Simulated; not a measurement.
# Simulated STM of Pt(110)-(1x2)-Li, longbridge site, part 3 of 4

What would an STM show on Pt(110)-(1x2)-Li, longbridge site at several biases?

Plane-wave DFT, PBE-D3(BJ), built-in PAW (the session's first sound run).

So far, work function, upper face (eV): step 2 (relaxing the slab) 3.74.

## 3. Band densities for the images (continued)

Level of this step: plane-wave DFT, PBE-D3(BJ), built-in PAW; Tersoff-Hamann images.

Band density in the ca plane at fractional y = 0.000, with atoms of Pt and Li within 0.2 Å of it.

Ten steps, logarithmic in the rise over the least value, from '0' (0.0 Å⁻³) to '9' (1.1 Å⁻³), each cell a mean:
```
23689998525788763379998642100000000000000000
13578886312578641268888642100000000000000000
12356653101345321025666431000000000000000000
01233321122112112112343321000000000000000000
00111111222110122221122110000000000000000000
00111111222110122221122110000000000000000000
01233321122112112112344321000000000000000000
12356653101345321035666431000000000000000000
13578886312578641268888642100000000000000000
23689998525788763379998642100000000000000000
24689998525888873379998743110000000000000000
13589997414788752268887643110000000000000000
12467775202467531135666542110000000000000000
01344432111234321111334332100000000000000000
01122211222111112221112221100000000000000000
00111111222110112221111221000000000000000000
01122211222111112221122221100000000000000000
01344432111244321112334332110000000000000000
12467775202477531135666542110000000000000000
13589997414788752268887643110000000000000000
24689998525888873379998743110000000000000000
```
Columns run along c (16.0 Å, from fractional 0.27 to 0.93 of the cell), rows up along a (7.8 Å). Atoms in or near the plane, at fractional coordinates: Pt at (0.35, 0.00), Pt at (0.35, 0.50), Pt at (0.46, 0.01), Pt at (0.46, 0.49), Pt at (0.58, 0.99), Pt at (0.58, 0.51), Li at (0.63, 0.25).

By hand: a state at energy E under a flat barrier decays with κ = 0.512 √(barrier in eV) Å⁻¹. For the window at +0.05 V the mean barrier is 3.75 − (+0.03) = 3.73 eV, so κ = 0.99 Å⁻¹ for states at the zone centre; the fit gives 1.03 Å⁻¹. It is larger, as for states with momentum along the surface, which decay faster.

Over the biases and setpoints the corrugation runs from 0.36 to 1.0 Å.

## 4. Another functional: hamiltonian.xc = "r2scan"

This step: plane-wave DFT, r2SCAN, built-in PAW; Tersoff-Hamann images, but for the change named below.

The geometry is kept and the functional is r2SCAN; other changes against the main runs: but for the change named below files, cutoff 420 → 500 and no dispersion term, which doesn't act on the electrons.

Input file input.yaml:

```yaml
crystal:
  lattice:
    - [7.84, 0.0, 0.0]
    - [0.0, 2.7718585823, 0.0]
    - [0.0, 0.0, 24.3894647095]
  atoms:
    - { symbol: Pt, position: [0.0, 0.0, 0.3485111339] }
    - { symbol: Pt, position: [0.5, 0.0, 0.3485111339] }
    - { symbol: Pt, position: [0.25, 0.5, 0.4053360502] }
    - { symbol: Pt, position: [0.75, 0.5, 0.4053360502] }
    - { symbol: Pt, position: [0.005427237, 0.0, 0.4628630683] }
    - { symbol: Pt, position: [0.494572763, 0.0, 0.4628630683] }
    - { symbol: Pt, position: [0.25, 0.5, 0.5288032408] }
    - { symbol: Pt, position: [0.75, 0.5, 0.5206197723] }
    - { symbol: Pt, position: [-0.014192439, 0.0, 0.5758198954] }
    - { symbol: Pt, position: [0.514192439, 0.0, 0.5758198954] }
    - { symbol: Li, position: [0.25, 0.0, 0.6283628857] }
kpoints:
  mp_grid: { grid: [8, 22, 1] }
hamiltonian:
  xc: r2scan
scf:
  occupations: { method: fermi_dirac, width: 0.05 }
  convergence: { dr2_threshold: 1.0e-09 }
  n_extra_bands: 23
efield:
  axis: 3
  dipole_correction: true
  ramp_position: 0.97
  ramp_width: 0.06
output:
  band_densities: [{ e_range: [-0.4, 0] }, { e_range: [0, 0.4] }]
  write_potential: true
  write_density: true
  volumetric_format: npy
```

On the command line:

```console
$ dft run input.yaml --threads 4 --pin off --max-ram 6144MiB --backend cpu --events-out ev --progress --plain --runs-dir out
```

Numbers of over 12 decimals in the logs are rounded to 6 here.

What it wrote:

```text
[...]
Crystal: 11 atoms, lattice volume = 530.017 Å³
Basis set: ecut = 500 eV, 13343 PW (Γ), exchange–correlation on 240×96×720 points (64 copies of the dense FFT grid, shifted against one another)
Bands: 115, of which v1, the nominal top of the filled ones, is band 92 counted from 1 (91 counted from 0)
Symmetry: 4 space group operations
[...]
k-points: 60 of 176
[...]
SCF iter   1: F=—  HF=-125568.677096 eV  |F-HF|=—  |Δ(HF+E_count)|=         —  Δρ=1.08e-2  dr2=1.54e0  dr2_τ=1.44e-1  ethr=1.77e-3  p=0.196 e·Å  D=6.70e-2 V/Å  ΔV_dip=-1.63 eV  dr2_dipole=1.51e-1  V_vac-E_F(+/−)=3.80/5.43 eV  ⟨swp⟩=8.0  Hψ=29446  notcnv=0  defer=426
[...]
SCF iter  19: F=-125568.694084 eV  HF=-125568.694084 eV  |F-HF|=6.40e-10  |Δ(HF+E_count)|=  3.20e-10  Δρ=5.50e-8  dr2=5.90e-11  dr2_τ=1.97e-12  ethr=1.00e-12  p=0.196 e·Å  D=6.70e-2 V/Å  ΔV_dip=-1.63 eV  dr2_dipole=3.08e-12  V_vac-E_F(+/−)=3.75/5.39 eV  ⟨swp⟩=6.3  Hψ=12819  notcnv=0
SCF 1 converged in 19 iterations: F = -125568.694084 eV  dr2 = 5.90e-11
[...]
SCF converged after 19 iterations
an eigenvalue changed by more than its tolerance at an iteration that met the thresholds in force, so the SCF went on 2 times, its first undamped step at iteration 15: the last check found none over its tolerance
Free energy (F): -125568.694084 eV
[...]
Internal energy: -125568.545822 eV  (E = F + TS)
E sigma→0 (E₀):  -125568.619953 eV
Entropy (-TS):   -0.148262 eV (-13.478 meV/atom)
Fermi energy:    3.419719 eV
Dipole field:    D = 0.066962 V/Å  (p = 0.196135 e·Å, saw-weighted, corrected)
Work function:   Φ+ = 3.7540 eV   Φ− = 5.3872 eV
[...]
--- Band table (eV; the first three rows and the last of 60) ---
  k-point 0: bands = [... 88 lower, 2.9920, 3.1065, 3.2182, 3.2801, 3.3903, 3.4230, 3.4267, 3.4471, ... 19 higher]
  k-point 1: bands = [... 88 lower, 2.9657, 3.0773, 3.1529, 3.1947, 3.2255, 3.2394, 3.5107, 3.5640, ... 19 higher]
  k-point 2: bands = [... 88 lower, 2.8353, 2.9875, 3.0408, 3.0795, 3.1578, 3.2337, 3.4406, 3.7149, ... 19 higher]
  k-point 59: bands = [... 88 lower, 3.6669, 3.6954, 3.7282, 5.3129, 5.4228, 5.7193, 5.7480, 6.4055, ... 19 higher]
--- Band densities, each state counted as filled ---
  window                                       electrons  max residual (eV)  cut levels
  e_range: [-0.4, 0]                            7.568182             3.9e-6           0
  e_range: [0, 0.4]                             5.613636             8.9e-6           0
```

Wall time 7.9 min (4 threads of Arm Neoverse V1, shared host); peak memory 5.7 GiB.

This step gave:

```
energy at zero smearing        : -125568.6200 eV
work function, lower face      : 5.387 eV
dipole along the normal        : 0.1961 e·Å
decay constant at -0.4 V       : 1.050 Å⁻¹
decay constant at +0.4 V       : 1.054 Å⁻¹
step between the vacuum levels : -1.633 eV
```

Tip height over the top atom over a1 and a2. Constant current at the density 5.430e-05 e/Å^3, sample bias -0.4 V.

Ten even steps from '_' (2.49 Å) to '@' (3.22 Å):
```
##%%%%@@@@@@@@@@@@@@@@@@@@%%%%##**++==--::..____..::--==++**
##%%%%@@@@@@@@@@@@@@@@@@@@%%%%##**++==--::..____..::--==++**
##%%%%@@@@@@@@@@@@@@@@@@@@%%%%##**++==--..________..--==++**
####%%@@@@@@@@@@@@@@@@@@@@%%####**++==--..________..--==++**
####%%@@@@@@@@@@@@@@@@@@@@%%####**++==--..________..--==++**
####%%@@@@@@@@@@@@@@@@@@@@%%####**++==::..________..::==++**
####%%@@@@@@@@@@@@@@@@@@@@%%####**++==::..________..::==++**
####%%@@@@@@@@@@@@@@@@@@@@%%####**++==::..________..::==++**
####%%%%@@@@@@@@@@@@@@@@%%%%####**++--::..________..::--++**
####%%%%@@@@@@@@@@@@@@@@%%%%####**++--::..________..::--++**
####%%%%@@@@@@@@@@@@@@@@%%%%####**++--::..________..::--++**
####%%%%@@@@@@@@@@@@@@@@%%%%####**++--::..________..::--++**
####%%%%@@@@@@@@@@@@@@@@%%%%####**++--::..________..::--++**
####%%%%@@@@@@@@@@@@@@@@%%%%####**++--::..________..::--++**
####%%%%@@@@@@@@@@@@@@@@%%%%####**++--::..________..::--++**
####%%@@@@@@@@@@@@@@@@@@@@%%####**++==::..________..::==++**
####%%@@@@@@@@@@@@@@@@@@@@%%####**++==::..________..::==++**
####%%@@@@@@@@@@@@@@@@@@@@%%####**++==::..________..::==++**
####%%@@@@@@@@@@@@@@@@@@@@%%####**++==--..________..--==++**
####%%@@@@@@@@@@@@@@@@@@@@%%####**++==--..________..--==++**
##%%%%@@@@@@@@@@@@@@@@@@@@%%%%##**++==--..________..--==++**
##%%%%@@@@@@@@@@@@@@@@@@@@%%%%##**++==--::..____..::--==++**
##%%%%@@@@@@@@@@@@@@@@@@@@%%%%##**++==--::..____..::--==++**
##%%%%@@@@@@@@@@@@@@@@@@@@%%%%##**++==--::..____..::--==++**
```
Columns: a1 from 0 to 0.967; rows upwards: a2 from 0 to 0.958.

Tip height over the top atom over a1 and a2. Constant current at the density 3.007e-05 e/Å^3, sample bias +0.4 V.

Ten even steps from '0' (2.50 Å) to '9' (3.24 Å):
```
678899999999887665321100112356
678899999999887655321100112355
678899999999887654321100112345
678899999999887654321100112345
678899999999887654321000012345
678899999999887654321000012345
678899999999887654321000012345
678899999999887654321000012345
678899999999887654321000012345
678899999999887654321000012345
678899999999887654321000012345
678899999999887654321000012345
678899999999887654321000012345
678899999999887654321000012345
678899999999887654321000012345
678899999999887654321000012345
678899999999887654321000012345
678899999999887654321000012345
678899999999887654321000012345
678899999999887654321100112345
678899999999887654321100112345
678899999999887655321100112355
678899999999887665321100112356
678899999999887665422100122456
```
Columns: a1 from 0 to 0.967; rows upwards: a2 from 0 to 0.958.

The work function comes to 3.75 eV, -0.00 eV from the first level.

## 5. Another functional: hamiltonian.xc = "rpbe"

This step: plane-wave DFT, RPBE, built-in PAW; Tersoff-Hamann images, but for the change named below.

The geometry is kept and the functional is RPBE; other changes against the main runs: but for the change named below files and no dispersion term, which doesn't act on the electrons.

Edit input.yaml of step 4 so:

```diff
@@ -20,3 +20,3 @@
 hamiltonian:
-  xc: r2scan
+  xc: rpbe
 scf:
```

What it wrote:

```text
[...]
Crystal: 11 atoms, lattice volume = 530.017 Å³
Basis set: ecut = 420 eV, 10371 PW (Γ)
Bands: 115, of which v1, the nominal top of the filled ones, is band 92 counted from 1 (91 counted from 0)
Symmetry: 4 space group operations
[...]
k-points: 60 of 176
[...]
SCF iter   1: F=—  HF=-125570.068510 eV  |F-HF|=—  |Δ(HF+E_count)|=         —  Δρ=8.25e-3  dr2=1.85e0  ethr=1.77e-3  p=0.196 e·Å  D=6.70e-2 V/Å  ΔV_dip=-1.63 eV  dr2_dipole=9.85e-2  V_vac-E_F(+/−)=3.33/4.97 eV  ⟨swp⟩=7.9  Hψ=29251  notcnv=0  defer=427
[...]
SCF iter  14: F=-125570.000794 eV  HF=-125570.000794 eV  |F-HF|=8.73e-10  |Δ(HF+E_count)|=  9.75e-10  Δρ=1.60e-7  dr2=3.26e-10  ethr=1.00e-12  p=0.188 e·Å  D=6.41e-2 V/Å  ΔV_dip=-1.56 eV  dr2_dipole=1.79e-11  V_vac-E_F(+/−)=3.62/5.19 eV  ⟨swp⟩=16.1  Hψ=26840  notcnv=0
SCF 1 converged in 14 iterations: F = -125570.000794 eV  dr2 = 3.26e-10
[...]
SCF converged after 14 iterations
Free energy (F): -125570.000794 eV
[...]
Internal energy: -125569.838258 eV  (E = F + TS)
E sigma→0 (E₀):  -125569.919526 eV
Entropy (-TS):   -0.162536 eV (-14.776 meV/atom)
Fermi energy:    3.643938 eV
Dipole field:    D = 0.064125 V/Å  (p = 0.187826 e·Å, saw-weighted, corrected)
Work function:   Φ+ = 3.6249 eV   Φ− = 5.1889 eV
[...]
--- Band table (eV; the first three rows and the last of 60) ---
  k-point 0: bands = [... 88 lower, 3.2250, 3.3411, 3.4992, 3.5429, 3.6225, 3.6254, 3.6421, 3.6905, ... 19 higher]
  k-point 1: bands = [... 88 lower, 3.2251, 3.3231, 3.3681, 3.4545, 3.4773, 3.4999, 3.7202, 3.7843, ... 19 higher]
  k-point 2: bands = [... 88 lower, 3.1085, 3.2257, 3.2915, 3.3578, 3.4103, 3.4659, 3.6537, 3.9094, ... 19 higher]
  k-point 59: bands = [... 88 lower, 3.8805, 3.8995, 3.9315, 5.4083, 5.5232, 5.7974, 5.8251, 6.4225, ... 19 higher]
--- Band densities, each state counted as filled ---
  window                                       electrons  max residual (eV)  cut levels
  e_range: [-0.4, 0]                            8.204545             4.8e-6           0
  e_range: [0, 0.4]                             5.920455             4.5e-5           0
```

It took 3 min on 4 threads; peak memory 3.9 GiB; 12 min of CPU time.

Numbers from this step:

```
energy at zero smearing        : -125569.9195 eV
work function, upper face      : 3.625 eV
work function, lower face      : 5.189 eV
dipole along the normal        : 0.1878 e·Å
decay constant at -0.4 V       : 1.001 Å⁻¹
decay constant at +0.4 V       : 1.011 Å⁻¹
step between the vacuum levels : -1.564 eV
```

Tip height over the top atom over a1 and a2. Constant current at the density 7.207e-05 e/Å^3, sample bias -0.4 V.

Ten even steps from '_' (2.43 Å) to '@' (3.24 Å):
```
##%%%%@@@@@@@@@@@@@@@@@@%%##**++==--::..____..::==++**
##%%%%@@@@@@@@@@@@@@@@%%%%##**++==--::..____..::==++**
##%%%%@@@@@@@@@@@@@@@@%%%%##**++==--::______..::--++**
##%%%%@@@@@@@@@@@@@@@@%%%%##**++==--::______..::--++**
####%%@@@@@@@@@@@@@@@@%%%%##**++==--..______..::--++**
####%%@@@@@@@@@@@@@@@@%%%%##**++==--..______..::--++**
####%%@@@@@@@@@@@@@@@@%%%%##**++==--..______..::--==**
####%%@@@@@@@@@@@@@@@@%%%%##**++==--..______..::--==**
####%%@@@@@@@@@@@@@@@@%%%%##**++==::..______..::--==**
####%%@@@@@@@@@@@@@@@@%%%%##**++==::..______..::--==**
####%%@@@@@@@@@@@@@@@@%%%%##**++==::..______..::--==**
####%%@@@@@@@@@@@@@@@@%%%%##**++==--..______..::--==**
####%%@@@@@@@@@@@@@@@@%%%%##**++==--..______..::--==**
####%%@@@@@@@@@@@@@@@@%%%%##**++==--..______..::--++**
####%%@@@@@@@@@@@@@@@@%%%%##**++==--..______..::--++**
##%%%%@@@@@@@@@@@@@@@@%%%%##**++==--::______..::--++**
##%%%%@@@@@@@@@@@@@@@@%%%%##**++==--::______..::--++**
##%%%%@@@@@@@@@@@@@@@@%%%%##**++==--::..____..::==++**
##%%%%@@@@@@@@@@@@@@@@@@%%##**++==--::..____..::==++**
##%%%%@@@@@@@@@@@@@@@@@@%%##**++==--::..____..::==++**
```
Columns: a1 from 0 to 0.963; rows upwards: a2 from 0 to 0.95.

Tip height over the top atom over a1 and a2. Constant current at the density 4.013e-05 e/Å^3, sample bias +0.4 V.

Ten even steps from '_' (2.47 Å) to '@' (3.25 Å):
```
**##%%@@@@@@@@@@@@@@@@%%%%##**++==--::..____..::--==++
**##%%@@@@@@@@@@@@@@@@%%%%##**++==--::..____..::--==++
**##%%@@@@@@@@@@@@@@@@%%%%##**++==--....____..::--==++
**##%%@@@@@@@@@@@@@@@@%%%%##**++==::....____..::--==++
**##%%%%@@@@@@@@@@@@@@%%%%##**++==::..______..::--==++
**##%%%%@@@@@@@@@@@@@@%%####**++--::..______..::--==++
**##%%%%@@@@@@@@@@@@@@%%####**==--::..______..::--==++
**##%%%%@@@@@@@@@@@@@@%%####**==--::..________..--==++
**##%%%%@@@@@@@@@@@@@@%%##**++==--::..________..--==++
**##%%%%@@@@@@@@@@@@@@%%##**++==--::..________..--==++
**##%%%%@@@@@@@@@@@@@@%%##**++==--::..________..--==++
**##%%%%@@@@@@@@@@@@@@%%####**==--::..________..--==++
**##%%%%@@@@@@@@@@@@@@%%####**==--::..______..::--==++
**##%%%%@@@@@@@@@@@@@@%%####**++--::..______..::--==++
**##%%%%@@@@@@@@@@@@@@%%%%##**++==::..______..::--==++
**##%%@@@@@@@@@@@@@@@@%%%%##**++==::....____..::--==++
**##%%@@@@@@@@@@@@@@@@%%%%##**++==--....____..::--==++
**##%%@@@@@@@@@@@@@@@@%%%%##**++==--::..____..::--==++
**##%%@@@@@@@@@@@@@@@@%%%%##**++==--::..____..::--==++
**##%%@@@@@@@@@@@@@@@@%%%%##**++==--::..__....::--==++
```
Columns: a1 from 0 to 0.963; rows upwards: a2 from 0 to 0.95.

The work function comes to 3.62 eV, -0.13 eV from the first level.

## 6. A changed input

This step: plane-wave DFT, PBE-D3(BJ), built-in PAW; Tersoff-Hamann images.

A run with a changed input: it repeats the earlier run that gave the images with kpoints.mp_grid.grid from [8, 22, 1] to [2, 6, 1]; its output block differs too.

Edit input.yaml of step 5 so:

```diff
@@ -18,5 +18,6 @@
 kpoints:
-  mp_grid: { grid: [8, 22, 1] }
+  mp_grid: { grid: [2, 6, 1] }
 hamiltonian:
-  xc: rpbe
+  xc: pbe
+  dispersion: d3bj
 scf:
```

What it wrote:

```text
[...]
Crystal: 11 atoms, lattice volume = 530.017 Å³
Basis set: ecut = 420 eV, 10371 PW (Γ)
Bands: 115, of which v1, the nominal top of the filled ones, is band 92 counted from 1 (91 counted from 0)
Symmetry: 4 space group operations
[...]
k-points: 8 of 12
[...]
SCF iter   1: F=—  HF=-125436.740195 eV  |F-HF|=—  |Δ(HF+E_count)|=         —  Δρ=8.39e-3  dr2=1.95e0  ethr=1.77e-3  p=0.196 e·Å  D=6.70e-2 V/Å  ΔV_dip=-1.63 eV  dr2_dipole=5.50e-2  V_vac-E_F(+/−)=3.41/5.05 eV  ⟨swp⟩=7.9  Hψ=3889  notcnv=0  defer=44
[...]
SCF iter  14: F=-125436.664154 eV  HF=-125436.664154 eV  |F-HF|=4.07e-10  |Δ(HF+E_count)|=   1.11e-9  Δρ=2.22e-7  dr2=6.61e-10  ethr=1.00e-12  p=0.189 e·Å  D=6.45e-2 V/Å  ΔV_dip=-1.57 eV  dr2_dipole=1.22e-10  V_vac-E_F(+/−)=3.76/5.33 eV  ⟨swp⟩=16.0  Hψ=3844  notcnv=0
SCF 1 converged in 14 iterations: F = -125436.664154 eV  dr2 = 6.61e-10
[...]
SCF converged after 14 iterations
Free energy (F): -125436.664154 eV
[...]
Internal energy: -125436.517516 eV  (E = F + TS)
E sigma→0 (E₀):  -125436.590835 eV
Entropy (-TS):   -0.146638 eV (-13.331 meV/atom)
Fermi energy:    3.519773 eV
Dipole field:    D = 0.064467 V/Å  (p = 0.188827 e·Å, saw-weighted, corrected)
Work function:   Φ+ = 3.7577 eV   Φ− = 5.3300 eV
[...]
--- Band table (eV; the first three rows and the last of 8) ---
  k-point 0: bands = [... 88 lower, 3.1043, 3.2333, 3.3961, 3.4460, 3.4959, 3.5226, 3.5427, 3.5863, ... 19 higher]
  k-point 1: bands = [... 88 lower, 2.8479, 3.1313, 3.1823, 3.2637, 3.3901, 3.4643, 3.5603, 3.9677, ... 19 higher]
  k-point 2: bands = [... 88 lower, 3.2339, 3.2808, 3.2997, 3.7550, 3.8381, 3.9752, 4.2472, 4.4579, ... 19 higher]
  k-point 7: bands = [... 88 lower, 3.7687, 3.7940, 3.8200, 5.2849, 5.4006, 5.6743, 5.7041, 6.2955, ... 19 higher]
--- Band densities, each state counted as filled ---
  window                                       electrons  max residual (eV)  cut levels
  e_range: [-0.4, 0]                            8.666667             2.7e-6           0
  e_range: [0, 0.4]                             4.500000             4.5e-6           0
```

Elapsed: 20 s, on 4 threads; peak memory 1.6 GiB.

```tsv
quantity	this run	earlier run	difference
work function, upper face (eV)	3.758	3.754	0.0036
work function, lower face (eV)	5.330	5.356	-0.026
dipole along the normal (e·Å)	0.1888	0.1923	-0.0035
decay constant at -0.4 V (Å⁻¹)	1.049	1.027	0.022
corrugation at -0.4 V, setpoint from 3 Å (Å)	1.019	0.8022	0.22
decay constant at +0.4 V (Å⁻¹)	1.001	1.036	-0.035
corrugation at +0.4 V, setpoint from 3 Å (Å)	0.5453	0.7663	-0.22
```

What moves beyond 0.01 in its unit (for the dipole 0.5 % and 5e-5 e·Å, for corrugations under 0.1 Å a tenth of their size): corrugation at +0.4 V, setpoint from 3 Å (-0.221 Å), corrugation at -0.4 V, setpoint from 3 Å (+0.217 Å), dipole along the normal (-0.00352 e·Å), decay constant at +0.4 V (-0.0355 Å⁻¹) and work function, lower face (-0.0257 eV), among others.

The change shows in the results, which are not taken further.

(Part 3 of 4 ends here.)

[Logs are printed without paths, hosts, clocks, repeated set-up lines and the standing remarks that a program may print on its own settings, such as how far it seeks lower states.]

[Hosts, paths, dates, database ids (printed as entryN), source tags and the programs' standing remarks are cut or masked in the printed files.]
